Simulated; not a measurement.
Computed results, one entry a study.

```
! title: Ta(110) + 4 layers Mo(110) / 4.0 Å vacuum / Ta(110) under bias
! method: plane-wave DFT, PBE, PAW files; density and current solved under bias between two reservoirs (Landauer), atoms on ideal sites (and 1 further level or step)
! program: unnamed code
! settings of one run: cutoff 420 eV, 7×7×1 k-mesh, Fermi-Dirac occupations, smearing width 0.1 eV, lead face Ta(110), overlayer Mo(110), overlayer layers 4, gap 4 A, plane to plane
! cost: 1 run, 46 min in all on 4 threads of Arm Neoverse V1, shared host (the runs of this entry)
! notes: The program’s warnings: xc potential rough in thin density. Spin-orbit coupling is left out, which matters for Ta.
! conductance at 0 V: 3.0e14 S/m²
! current density at -1 V: -1.68e14 A/m²
! current density at -0.5 V: -1.21e14 A/m²
! current density at 0.5 V: 1.33e14 A/m²
! current density at 1 V: 1.95e14 A/m²
! voltage drop at 1 V: 0.879 V
CELL_PARAMETERS angstrom
1.65128 -2.33526 0.00000
1.65128 2.33526 0.00000
0.00000 0.00000 72.94488
ATOMIC_POSITIONS crystal
Ta 0.00000 0.00000 0.09596
Ta 0.50000 0.50000 0.12798
Ta 0.00000 0.00000 0.15999
Ta 0.50000 0.50000 0.19201
Ta 0.00000 0.00000 0.22402
Ta 0.50000 0.50000 0.25603
Ta 0.00000 0.00000 0.28805
Ta 0.50000 0.50000 0.32006
Ta 0.00000 0.00000 0.35208
Ta 0.50000 0.50000 0.38409
Ta 0.00000 0.00000 0.41610
Mo 0.50000 0.50000 0.44596
Mo 0.00000 0.00000 0.47366
Mo 0.50000 0.50000 0.50136
Mo 0.00000 0.00000 0.52906
Ta 0.00000 0.00000 0.58390
Ta 0.50000 0.50000 0.61591
Ta 0.00000 0.00000 0.64792
Ta 0.50000 0.50000 0.67994
Ta 0.00000 0.00000 0.71195
Ta 0.50000 0.50000 0.74397
Ta 0.00000 0.00000 0.77598
Ta 0.50000 0.50000 0.80799
Ta 0.00000 0.00000 0.84001
Ta 0.50000 0.50000 0.87202
Ta 0.00000 0.00000 0.90404
```

[Logs are printed without paths, hosts, clocks, repeated set-up lines and the standing remarks that a program may print on its own settings, such as how far it seeks lower states.]

[Hosts, paths, dates, database ids (printed as entryN), source tags and the programs' standing remarks are cut or masked in the printed files.]
